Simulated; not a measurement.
# Se on Al(110), shortbridge start, 2x2 cell: photoemission fingerprints, part 2 of 5

Wanted: core-level shifts and unfolded surface bands for Se on Al(110), shortbridge start, 2x2 cell.

DFT, PBE, plane-wave PAW, default files, scalar-relativistic.

So far, work function, upper face (eV): step 2 (the clean face) 3.95.

### Step 3. Relaxing the atoms

System of this step: Al20Se. The cell holds 21 atoms: 1 Se and 20 Al. Its edges and angles: a = 8.080 Å, b = 5.713 Å, c = 22.563 Å, α = 90.0°, β = 90.0°, γ = 90.0°. It derives from Al. How the cell was made: adsorbate; added: Se; site: shortbridge; coverage 0.25 monolayer; cell: 2x2; on one face. Regions: ad, 1 atom (1 Se); L1, 4 atoms (4 Al); L2, 4 atoms (4 Al); L3, 4 atoms (4 Al); rest, 8 atoms (8 Al). Vacuum lies along c.

The cut or typed positions aren't at rest, and spectra shift with geometry, so the relaxation comes first. 12 atoms are held to stand for the bulk. A dipole correction cancels the field between unlike faces.

input.yaml

```yaml
crystal:
  lattice:
    - [8.08, 0.0, 0.0]
    - [0.0, 5.713422792, 0.0]
    - [0.0, 0.0, 22.563422792]
  atoms:
    - { symbol: Se, position: [0.001375279, 0.25, 0.667603623] }
    - { symbol: Al, position: [0.0, 0.0, 0.585612516] }
    - { symbol: Al, position: [0.5, 0.0, 0.585612516] }
    - { symbol: Al, position: [0.0, 0.5, 0.585612516] }
    - { symbol: Al, position: [0.5, 0.5, 0.585612516] }
    - { symbol: Al, position: [0.25, 0.25, 0.522308481] }
    - { symbol: Al, position: [0.75, 0.25, 0.522308481] }
    - { symbol: Al, position: [0.25, 0.75, 0.522308481] }
    - { symbol: Al, position: [0.75, 0.75, 0.522308481] }
    - { symbol: Al, position: [0.0, 0.0, 0.459004447] }
    - { symbol: Al, position: [0.5, 0.0, 0.459004447] }
    - { symbol: Al, position: [0.0, 0.5, 0.459004447] }
    - { symbol: Al, position: [0.5, 0.5, 0.459004447] }
    - { symbol: Al, position: [0.25, 0.25, 0.395700412] }
    - { symbol: Al, position: [0.75, 0.25, 0.395700412] }
    - { symbol: Al, position: [0.25, 0.75, 0.395700412] }
    - { symbol: Al, position: [0.75, 0.75, 0.395700412] }
    - { symbol: Al, position: [0.0, 0.0, 0.332396377] }
    - { symbol: Al, position: [0.5, 0.0, 0.332396377] }
    - { symbol: Al, position: [0.0, 0.5, 0.332396377] }
    - { symbol: Al, position: [0.5, 0.5, 0.332396377] }
kpoints:
  mp_grid: { grid: [4, 6, 1] }
scf:
  occupations: { method: fermi_dirac, width: 0.05 }
  n_extra_bands: 16
hamiltonian:
  xc: pbe
  pseudopotentials: { kind: paw }
output:
  forces: true
  write_potential: true
  volumetric_format: []
efield:
  axis: 3
  dipole_correction: true
relax:
  f_tol: 0.03
  max_steps: 45
  constraints: [{ sites: [9, 10, 11, 12, 13, 14, 15, 16, 17, 18, 19, 20] }]
```

On the command line:

```bash
dft run input.yaml --threads 4 --pin off --max-ram 12288MiB --backend cpu --events-out ev --progress --plain --runs-dir out
```

Numbers of over 12 decimals in the logs are rounded to 6 here.

The program printed:

```text
[...]
Crystal: 21 atoms, lattice volume = 1041.628 Å³
Basis set: ecut = 420 eV, 20471 PW (Γ), exchange–correlation on 120×80×320 points (8 copies of the dense FFT grid, shifted against one another)
Bands: 54, of which v1, the nominal top of the filled ones, is band 38 counted from 1 (37 counted from 0)
Symmetry: 2 space group operations
[...]
k-points: 12 of 24 (time reversal used)
[...]
SCF iter   1: F=—  HF=-16215.127834 eV  |F-HF|=—  |Δ(HF+E_count)|=         —  Δρ=1.62e-3  dr2=3.31e-1  ethr=1.77e-3  p=-0.179 e·Å  D=-3.11e-2 V/Å  ΔV_dip=0.70 eV  dr2_dipole=1.30e-1  V_vac-E_F(+/−)=4.64/3.94 eV  ⟨swp⟩=9.6  Hψ=3729  notcnv=0  defer=6
[...]
SCF iter   6: F=-16215.108757 eV  HF=-16215.108758 eV  |F-HF|=1.36e-6  |Δ(HF+E_count)|=   5.40e-7  Δρ=7.42e-6  dr2=2.24e-6  ethr=2.45e-8  p=-0.147 e·Å  D=-2.55e-2 V/Å  ΔV_dip=0.57 eV  dr2_dipole=4.65e-7  V_vac-E_F(+/−)=4.59/4.01 eV  ⟨swp⟩=11.8  Hψ=6002  notcnv=0
SCF 1 converged in 6 iterations: F = -16215.108757 eV  dr2 = 2.24e-6
[...]
relax step   1: F+E_penalty+E_count = -16215.10875660 eV  Δ(F+E_penalty+E_count) = +0.000e0 eV  max|allowed force component| = 8.172e-1 eV/Å  Δτ_max = 0.0000 Å  (6 SCF iters, dr2 threshold 2.25e-5 eV, accepted)
[...]
SCF iter   5: F=-16215.220267 eV  HF=-16215.220267 eV  |F-HF|=5.21e-8  |Δ(HF+E_count)|=   1.50e-5  Δρ=1.63e-5  dr2=5.94e-6  ethr=2.92e-8  p=-0.160 e·Å  D=-2.79e-2 V/Å  ΔV_dip=0.63 eV  dr2_dipole=3.43e-7  V_vac-E_F(+/−)=4.60/3.97 eV  ⟨swp⟩=12.8  Hψ=6223  notcnv=0
SCF 2 converged in 5 iterations: F = -16215.220267 eV  dr2 = 5.94e-6
relax step   2: F+E_penalty+E_count = -16215.22026717 eV  Δ(F+E_penalty+E_count) = -1.115e-1 eV  max|allowed force component| = 9.704e-2 eV/Å  Δτ_max = 0.1269 Å  (5 SCF iters, dr2 threshold 4.17e-5 eV, accepted)
SCF iter   1: F=—  HF=-16215.224539 eV  |F-HF|=—  |Δ(HF+E_count)|=         —  Δρ=3.34e-4  dr2=4.77e-3  ethr=5.24e-5  p=-0.160 e·Å  D=-2.79e-2 V/Å  ΔV_dip=0.63 eV  dr2_dipole=8.42e-5  V_vac-E_F(+/−)=4.60/3.97 eV  ⟨swp⟩=2.2  Hψ=1404  notcnv=0  defer=38
[...]
SCF iter   6: F=-16215.223936 eV  HF=-16215.223936 eV  |F-HF|=3.92e-8  |Δ(HF+E_count)|=   1.20e-7  Δρ=1.23e-6  dr2=3.69e-8  ethr=1.32e-10  p=-0.161 e·Å  D=-2.80e-2 V/Å  ΔV_dip=0.63 eV  dr2_dipole=4.87e-10  V_vac-E_F(+/−)=4.61/3.98 eV  ⟨swp⟩=11.8  Hψ=4947  notcnv=0
SCF 3 converged in 6 iterations: F = -16215.223936 eV  dr2 = 3.69e-8
relax step   3: F+E_penalty+E_count = -16215.22393639 eV  Δ(F+E_penalty+E_count) = -3.669e-3 eV  max|allowed force component| = 1.050e-2 eV/Å  Δτ_max = 0.0242 Å  (6 SCF iters, accepted)
NSCF: frozen V_eff on 12 k-points
the band table was solved once a step of the walk had ended and its energy, with any forces and stress, was formed, with the checks that follow a solve (4350 applications of the Hamiltonian). They found nothing against the state; the energy, forces and stress were not computed again (output.eigenvalues in the input reference)
[...]
SCF converged after 6 iterations
Free energy (F): -16215.223936 eV
[...]
Internal energy: -16215.148687 eV  (E = F + TS)
E sigma→0 (E₀):  -16215.186311 eV
Entropy (-TS):   -0.075250 eV (-3.583 meV/atom)
Fermi energy:    -0.038892 eV
Dipole field:    D = -0.027963 V/Å  (p = -0.160969 e·Å, saw-weighted, corrected)
Work function:   Φ+ = 4.6059 eV   Φ− = 3.9750 eV
[...]
--- Forces (eV/Å), atoms counted from 1 ---
  atom   1  Se    -0.00210523    -0.00000000     0.00588001
  atom   2  Al     0.00112721    -0.00498463    -0.01049909
  atom   3  Al     0.00008982     0.00833918     0.00347960
  atom   4  Al     0.00112721     0.00498463    -0.01049909
  atom   5  Al     0.00008982    -0.00833918     0.00347960
  atom   6  Al    -0.00570847     0.00000000    -0.00293394
  atom   7  Al     0.00544566    -0.00000000    -0.00332855
  atom   8  Al     0.00089845     0.00000000    -0.00746673
  atom   9  Al    -0.00071032     0.00000000    -0.00749497
  atom  10  Al    -0.00040468    -0.04999208    -0.03855020
  atom  11  Al     0.00015378    -0.02439021    -0.18746065
  atom  12  Al    -0.00040468     0.04999208    -0.03855020
  atom  13  Al     0.00015378     0.02439021    -0.18746065
  atom  14  Al    -0.01732037     0.00000000    -0.11880082
  atom  15  Al     0.01764997     0.00000000    -0.11781464
  atom  16  Al    -0.03259397     0.00000000    -0.15804982
  atom  17  Al     0.03277213     0.00000000    -0.15792281
  atom  18  Al    -0.00003923    -0.03139585     0.20385188
  atom  19  Al    -0.00009053     0.02871597     0.31317134
  atom  20  Al    -0.00003923     0.03139585     0.20385188
  atom  21  Al    -0.00009053    -0.02871597     0.31317134
  max |Σ_I F_I| component: 5.35e-5 eV/Å
--- Band table (eV; the first three rows and the last of 12) ---
  k-point 0: bands = [... 34 lower, -1.2887, -1.0833, -0.8078, -0.8058, 0.1134, 0.1976, 0.4139, 0.7093, ... 12 higher]
  k-point 1: bands = [... 34 lower, -0.8455, -0.7548, -0.5179, -0.4984, -0.3111, 0.0145, 0.2456, 0.3382, ... 12 higher]
  k-point 2: bands = [... 34 lower, -0.6601, -0.5783, -0.5230, -0.3477, -0.1791, 0.5767, 0.5931, 0.8350, ... 12 higher]
  k-point 11: bands = [... 34 lower, -0.6181, -0.5627, -0.2492, -0.1846, -0.0942, -0.0126, 0.6588, 1.2102, ... 12 higher]
--- Relaxed structure (3 steps of the walk, 3 accepted, 0 SCFs on fresh bases) ---
  F+E_penalty+E_count = -16215.22393639 eV   max|allowed force component| = 1.050e-2 eV/Å
  atoms:
    - { symbol: Se, position: [0.000955068, 0.250000, 0.666616] }
    - { symbol: Al, position: [-5.844726973030714e-5, -0.013651, 0.584677] }
    - { symbol: Al, position: [0.499930, 0.00153023, 0.581065] }
    - { symbol: Al, position: [-5.844726973030714e-5, 0.513651, 0.584677] }
    - { symbol: Al, position: [0.499930, 0.498470, 0.581065] }
    - { symbol: Al, position: [0.247482, 0.250000, 0.521394] }
    - { symbol: Al, position: [0.752518, 0.250000, 0.521428] }
    - { symbol: Al, position: [0.248892, 0.75, 0.524408] }
    - { symbol: Al, position: [0.751003, 0.75, 0.524418] }
    - { symbol: Al, position: [0.0, 0.0, 0.459004] }
    - { symbol: Al, position: [0.5, 0.0, 0.459004] }
    - { symbol: Al, position: [0.0, 0.500000, 0.459004] }
    - { symbol: Al, position: [0.5, 0.500000, 0.459004] }
    - { symbol: Al, position: [0.25, 0.250000, 0.395700412] }
    - { symbol: Al, position: [0.75, 0.250000, 0.395700412] }
    - { symbol: Al, position: [0.25, 0.75, 0.395700412] }
    - { symbol: Al, position: [0.75, 0.75, 0.395700412] }
    - { symbol: Al, position: [0.0, 0.0, 0.332396377] }
    - { symbol: Al, position: [0.5, 0.0, 0.332396377] }
    - { symbol: Al, position: [0.0, 0.500000, 0.332396377] }
    - { symbol: Al, position: [0.5, 0.500000, 0.332396377] }
```

Wall time 29 s (4 threads of Intel Xeon Platinum 8488C (Sapphire Rapids), shared host); peak memory 1.8 GiB; 1.9 min of CPU time.

Step by step:

| step | energy less that of the first step (eV) | largest force component (eV/Å) |
| --- | --- | --- |
| 1 | 0.0000 | 0.8172 |
| 2 | -0.1115 | 0.0970 |
| 3 | -0.1152 | 0.0105 |

Forces are held to the 2 operations that the run works with; a distortion that breaks them can't arise in this run.

The atoms that moved most (Å):

| atom | dx | dy | dz | length |
| --- | --- | --- | --- | --- |
| Al5 | -0.001 | -0.009 | -0.103 | 0.103 |
| Al3 | -0.001 | 0.009 | -0.103 | 0.103 |
| Al2 | 0.000 | -0.078 | -0.021 | 0.081 |
| Al4 | 0.000 | 0.078 | -0.021 | 0.081 |
| Al9 | 0.008 | 0.000 | 0.048 | 0.048 |
| Al8 | -0.009 | 0.000 | 0.047 | 0.048 |
| Al6 | -0.020 | 0.000 | -0.021 | 0.029 |
| Al7 | 0.020 | 0.000 | -0.020 | 0.028 |

This step gave:

```
free energy               : -16215.2239 eV
energy at zero smearing   : -16215.1863 eV
smearing term TS          : 0.07525 eV
Fermi energy              : -0.03889 eV
symmetry operations       : 2
work function, upper face : 4.606 eV
work function, lower face : 3.975 eV
```

The relaxation ends 5.5 meV an atom lower, with a largest force component of 0.010 eV/Å on the free atoms. Between step 2 and this run (21 atoms) the value for the work function, upper face moves from 3.95 eV to 4.61 eV (+17 %).

### Step 4. Bands by layer

This is the main run. States are solved along the surface zone's path and weighed by where they lie along the normal, since photoemission sees the top layers. The cell holds 4 small cells, so the bands are unfolded.

input.yaml

```yaml
crystal:
  lattice:
    - [8.08, 0.0, 0.0]
    - [0.0, 5.713422792, 0.0]
    - [0.0, 0.0, 22.563422792]
  atoms:
    - { symbol: Se, position: [0.0009550684, 0.25, 0.6666160745] }
    - { symbol: Al, position: [-5.84473e-05, -0.0136506649, 0.584677095] }
    - { symbol: Al, position: [0.499930141, 0.0015302286, 0.5810651512] }
    - { symbol: Al, position: [-5.84473e-05, 0.5136506649, 0.584677095] }
    - { symbol: Al, position: [0.499930141, 0.4984697714, 0.5810651512] }
    - { symbol: Al, position: [0.247481642, 0.25, 0.5213942333] }
    - { symbol: Al, position: [0.7525182313, 0.25, 0.5214278964] }
    - { symbol: Al, position: [0.2488916602, 0.75, 0.5244078412] }
    - { symbol: Al, position: [0.7510025942, 0.75, 0.5244175782] }
    - { symbol: Al, position: [0.0, 0.0, 0.459004447] }
    - { symbol: Al, position: [0.5, 0.0, 0.459004447] }
    - { symbol: Al, position: [0.0, 0.5, 0.459004447] }
    - { symbol: Al, position: [0.5, 0.5, 0.459004447] }
    - { symbol: Al, position: [0.25, 0.25, 0.395700412] }
    - { symbol: Al, position: [0.75, 0.25, 0.395700412] }
    - { symbol: Al, position: [0.25, 0.75, 0.395700412] }
    - { symbol: Al, position: [0.75, 0.75, 0.395700412] }
    - { symbol: Al, position: [0.0, 0.0, 0.332396377] }
    - { symbol: Al, position: [0.5, 0.0, 0.332396377] }
    - { symbol: Al, position: [0.0, 0.5, 0.332396377] }
    - { symbol: Al, position: [0.5, 0.5, 0.332396377] }
kpoints:
  mp_grid: { grid: [6, 8, 1] }
scf:
  occupations: { method: fermi_dirac, width: 0.05 }
  n_extra_bands: 26
hamiltonian:
  xc: pbe
  pseudopotentials: { kind: paw }
output:
  forces: true
  write_potential: true
  volumetric_format: []
  efg: { contact_densities: true }
  dos:
    projected:
      site_lists:
        adsorbate: [0]
        layer_1: [1, 2, 3, 4]
        layer_2: [5, 6, 7, 8]
        layer_3: [9, 10, 11, 12]
        other_layers: [13, 14, 15, 16, 17, 18, 19, 20]
    de: 0.05
    e_range: [-30, 12]
    method: { smearing: { sigma: 0.15, scheme: gaussian } }
  eigenstates:
    kpoints:
      - [0.0, 0.0, 0.0]
      - [-0.125, 0.0, 0.0]
      - [-0.25, 0.0, 0.0]
      - [-0.375, 0.0, 0.0]
      - [0.5, 0.0, 0.0]
      - [0.375, 0.0, 0.0]
      # [... 9 more points ...]
      - [0.0, -0.2, 0.0]
      - [0.0, -0.1, 0.0]
    e_range: [-8.0, 4.0]
    unfold:
      supercell_matrix: [[2, 0, 0], [0, 2, 0], [0, 0, 1]]
      layers:
        axis: 3
        edges: [0.155118, 0.443177, 0.443277, 0.55717, 0.55727, 0.843893]
efield:
  axis: 3
  dipole_correction: true
```

The program printed:

```text
[...]
Crystal: 21 atoms, lattice volume = 1041.628 Å³
Basis set: ecut = 420 eV, 20471 PW (Γ), exchange–correlation on 120×80×320 points (8 copies of the dense FFT grid, shifted against one another)
Bands: 64, of which v1, the nominal top of the filled ones, is band 38 counted from 1 (37 counted from 0)
Symmetry: 2 space group operations
[...]
k-points: 20 of 48 (time reversal used)
[...]
SCF iter   1: F=—  HF=-16215.168708 eV  |F-HF|=—  |Δ(HF+E_count)|=         —  Δρ=1.60e-3  dr2=3.16e-1  ethr=1.77e-3  p=-0.193 e·Å  D=-3.36e-2 V/Å  ΔV_dip=0.76 eV  dr2_dipole=1.16e-1  V_vac-E_F(+/−)=4.72/3.96 eV  ⟨swp⟩=8.2  Hψ=6913  notcnv=0  defer=114
[...]
SCF iter   7: F=-16215.151889 eV  HF=-16215.151889 eV  |F-HF|=4.94e-8  |Δ(HF+E_count)|=   1.67e-7  Δρ=1.10e-6  dr2=2.33e-8  ethr=1.32e-10  p=-0.163 e·Å  D=-2.82e-2 V/Å  ΔV_dip=0.64 eV  dr2_dipole=6.83e-11  V_vac-E_F(+/−)=4.63/4.00 eV  ⟨swp⟩=37.4  Hψ=14332  notcnv=0
SCF 1 converged in 7 iterations: F = -16215.151889 eV  dr2 = 2.33e-8
[...]
efield: sawtooth ramp at fractional position 0.9495 (kept from the solve that this one continues, or follows in the run), width 0.1000; the density the first Hamiltonian is built on has a dipole p = -0.163 e·Å; the dipole correction subtracts the counter field D = -2.82e-2 V/Å, which shifts the + side's vacuum level by +0.64 eV against the − side's; the planar-averaged density in the ramp window peaks in size at 3.9e-6 e/Å³
[...]
SCF converged after 7 iterations
Free energy (F): -16215.151889 eV
[...]
Internal energy: -16215.068380 eV  (E = F + TS)
E sigma→0 (E₀):  -16215.110134 eV
Entropy (-TS):   -0.083510 eV (-3.977 meV/atom)
Fermi energy:    -0.072237 eV
Dipole field:    D = -0.028243 V/Å  (p = -0.162580 e·Å, saw-weighted, corrected)
Work function:   Φ+ = 4.6335 eV   Φ− = 3.9962 eV
[...]
--- Forces (eV/Å), atoms counted from 1 ---
  atom   1  Se    -0.00219072     0.00000000    -0.02402197
  atom   2  Al     0.00092432    -0.02481706    -0.04353638
  atom   3  Al     0.00011028     0.03113024    -0.00546118
  atom   4  Al     0.00092432     0.02481706    -0.04353638
  atom   5  Al     0.00011028    -0.03113024    -0.00546118
  atom   6  Al     0.02977828     0.00000000    -0.03211176
  atom   7  Al    -0.03007158     0.00000000    -0.03235107
  atom   8  Al     0.02967377     0.00000000    -0.03875389
  atom   9  Al    -0.02967222     0.00000000    -0.03876430
  atom  10  Al    -0.00030262    -0.05710629    -0.03175083
  atom  11  Al     0.00032358    -0.05729470    -0.19280862
  atom  12  Al    -0.00030262     0.05710629    -0.03175083
  atom  13  Al     0.00032358     0.05729470    -0.19280862
  atom  14  Al     0.00203239     0.00000000    -0.08762100
  atom  15  Al    -0.00160508     0.00000000    -0.08675821
  atom  16  Al     0.01581640     0.00000000    -0.11205088
  atom  17  Al    -0.01594710     0.00000000    -0.11188947
  atom  18  Al    -0.00011031    -0.04478698     0.26261925
  atom  19  Al     0.00014780     0.05059010     0.29310503
  atom  20  Al    -0.00011031     0.04478698     0.26261925
  atom  21  Al     0.00014780    -0.05059010     0.29310503
  max |Σ_I F_I| component: 1.20e-5 eV/Å
--- PAW observables at the nuclei: V_zz in 10²¹ V/m², potentials from the cell's mean, atoms counted from 1 ---
  atom   1  Se V_zz =   -17.132777   η = 0.0516   by run symmetry: allowed
            electrostatic potential = -4701.546992 V   contact ρ = 262884.901469 e/Å³
  atom   2  Al V_zz =    -2.656938   η = 0.3373   by run symmetry: allowed
            electrostatic potential = -1220.023487 V   contact ρ = 10086.520411 e/Å³
  atom   3  Al V_zz =    +1.528807   η = 0.9642   by run symmetry: allowed
            electrostatic potential = -1220.106025 V   contact ρ = 10090.088980 e/Å³
  atom   4  Al V_zz =    -2.656938   η = 0.3373   by run symmetry: allowed
            electrostatic potential = -1220.023487 V   contact ρ = 10086.520411 e/Å³
  atom   5  Al V_zz =    +1.528807   η = 0.9642   by run symmetry: allowed
            electrostatic potential = -1220.106025 V   contact ρ = 10090.088980 e/Å³
  atom   6  Al V_zz =    -0.430079   η = 0.1931   by run symmetry: allowed
            electrostatic potential = -1220.262619 V   contact ρ = 10087.437902 e/Å³
  atom   7  Al V_zz =    -0.429146   η = 0.1711   by run symmetry: allowed
            electrostatic potential = -1220.262582 V   contact ρ = 10087.431773 e/Å³
  atom   8  Al V_zz =    -0.645014   η = 0.5031   by run symmetry: allowed
            electrostatic potential = -1220.167822 V   contact ρ = 10086.868282 e/Å³
  atom   9  Al V_zz =    -0.646435   η = 0.5008   by run symmetry: allowed
            electrostatic potential = -1220.166949 V   contact ρ = 10086.873071 e/Å³
  atom  10  Al V_zz =    -0.410963   η = 0.0495   by run symmetry: allowed
            electrostatic potential = -1220.190807 V   contact ρ = 10086.662546 e/Å³
  atom  11  Al V_zz =    -0.877286   η = 0.1286   by run symmetry: allowed
            electrostatic potential = -1220.241777 V   contact ρ = 10086.619207 e/Å³
  atom  12  Al V_zz =    -0.410963   η = 0.0495   by run symmetry: allowed
            electrostatic potential = -1220.190807 V   contact ρ = 10086.662546 e/Å³
  atom  13  Al V_zz =    -0.877286   η = 0.1286   by run symmetry: allowed
            electrostatic potential = -1220.241777 V   contact ρ = 10086.619207 e/Å³
  atom  14  Al V_zz =    -0.493058   η = 0.0011   by run symmetry: allowed
            electrostatic potential = -1220.153717 V   contact ρ = 10086.981950 e/Å³
  atom  15  Al V_zz =    -0.496151   η = 0.0163   by run symmetry: allowed
            electrostatic potential = -1220.153322 V   contact ρ = 10086.986051 e/Å³
  atom  16  Al V_zz =    -0.707297   η = 0.8267   by run symmetry: allowed
            electrostatic potential = -1220.132113 V   contact ρ = 10087.181658 e/Å³
  atom  17  Al V_zz =    -0.708582   η = 0.8322   by run symmetry: allowed
            electrostatic potential = -1220.132112 V   contact ρ = 10087.184838 e/Å³
  atom  18  Al V_zz =    -1.386149   η = 0.3555   by run symmetry: allowed
            electrostatic potential = -1220.074198 V   contact ρ = 10090.627460 e/Å³
  atom  19  Al V_zz =    -1.609097   η = 0.9036   by run symmetry: allowed
            electrostatic potential = -1220.070823 V   contact ρ = 10090.724938 e/Å³
  atom  20  Al V_zz =    -1.386149   η = 0.3555   by run symmetry: allowed
            electrostatic potential = -1220.074198 V   contact ρ = 10090.627460 e/Å³
  atom  21  Al V_zz =    -1.609097   η = 0.9036   by run symmetry: allowed
            electrostatic potential = -1220.070823 V   contact ρ = 10090.724938 e/Å³
--- Band table (eV; the first three rows and the last of 20) ---
  k-point 0: bands = [... 34 lower, -1.2737, -1.0591, -0.7967, -0.7928, 0.1238, 0.2072, 0.4174, 0.7212, ... 22 higher]
  k-point 1: bands = [... 34 lower, -0.8631, -0.7986, -0.6863, -0.6293, -0.2506, -0.0138, 0.3478, 0.3771, ... 22 higher]
  k-point 2: bands = [... 34 lower, -0.7888, -0.5467, -0.5416, -0.4786, -0.1406, 0.2149, 0.3685, 0.6119, ... 22 higher]
  k-point 19: bands = [... 34 lower, -0.5919, -0.5489, -0.2229, -0.1702, -0.0800, 0.0062, 0.6648, 1.2326, ... 22 higher]
```

Run time: 55 s. Hardware: 4 threads; peak memory 2.7 GiB; 3.6 min of CPU time.

The column dr2 measures how far the density is from self-consistency, as an energy; F and HF (Harris–Foulkes) agree once it is small.

This step gave:

- free energy: -16215.1519 eV
- energy at zero smearing: -16215.1101 eV
- smearing term TS: 0.08351 eV
- Fermi energy: -0.07224 eV
- share of occupied states in no projected shell: 0.0151 of the occupied states in the window
- DOS at the Fermi level: 10.01 states/eV/cell
- work function, upper face: 4.633 eV
- work function, lower face: 3.996 eV

A(k,E), total over k along the path and E. Zero: Fermi level.

Ten even steps from '0' (0.0 eV⁻¹) to '9' (5.3 eV⁻¹), each cell a mean:
```
3320132133411221628422210134130313333
0112531000112423315312211111421230000
0000003211234141191441322221334230000
0000252144341220626143363113212110000
0002000500023117212613114312124511000
2231004122213453032444311472141432112
3311221011101620521160310331213002333
0011010201136132210014243003313000010
0000001256642233120003343214441110000
0001121332101420003332535442241010000
1111201111113222000001231313421112211
2212102023331021112221151161423111112
0042231311100101310100016437101220000
1200122212121003121011134634211013321
2000214111000000220112332272201210012
1000100000000002303333310551230012211
2222020000000020013220015105023000012
0043300000002200050001450000402220000
0200322111220000204455200000130213200
3002000121000001002100000000033022123
2220000000000011030000000000003300222
0330000000000110200000000000000350000
```
Columns: k along the path (Å⁻¹) from 0 to 3.75 (not evenly spaced); rows upwards: E (eV) from -7.7 to 3.7.

(Part 2 of 5 ends here.)

[Logs are printed without paths, hosts, clocks, repeated set-up lines and the standing remarks that a program may print on its own settings, such as how far it seeks lower states.]

[Hosts, paths, dates, database ids (printed as entryN), source tags and the programs' standing remarks are cut or masked in the printed files.]

[Maps of the electrostatic potential energy from the program leave out the sawtooth potential of an applied field or a dipole correction, so their vacuum need not be flat; work functions include it.]
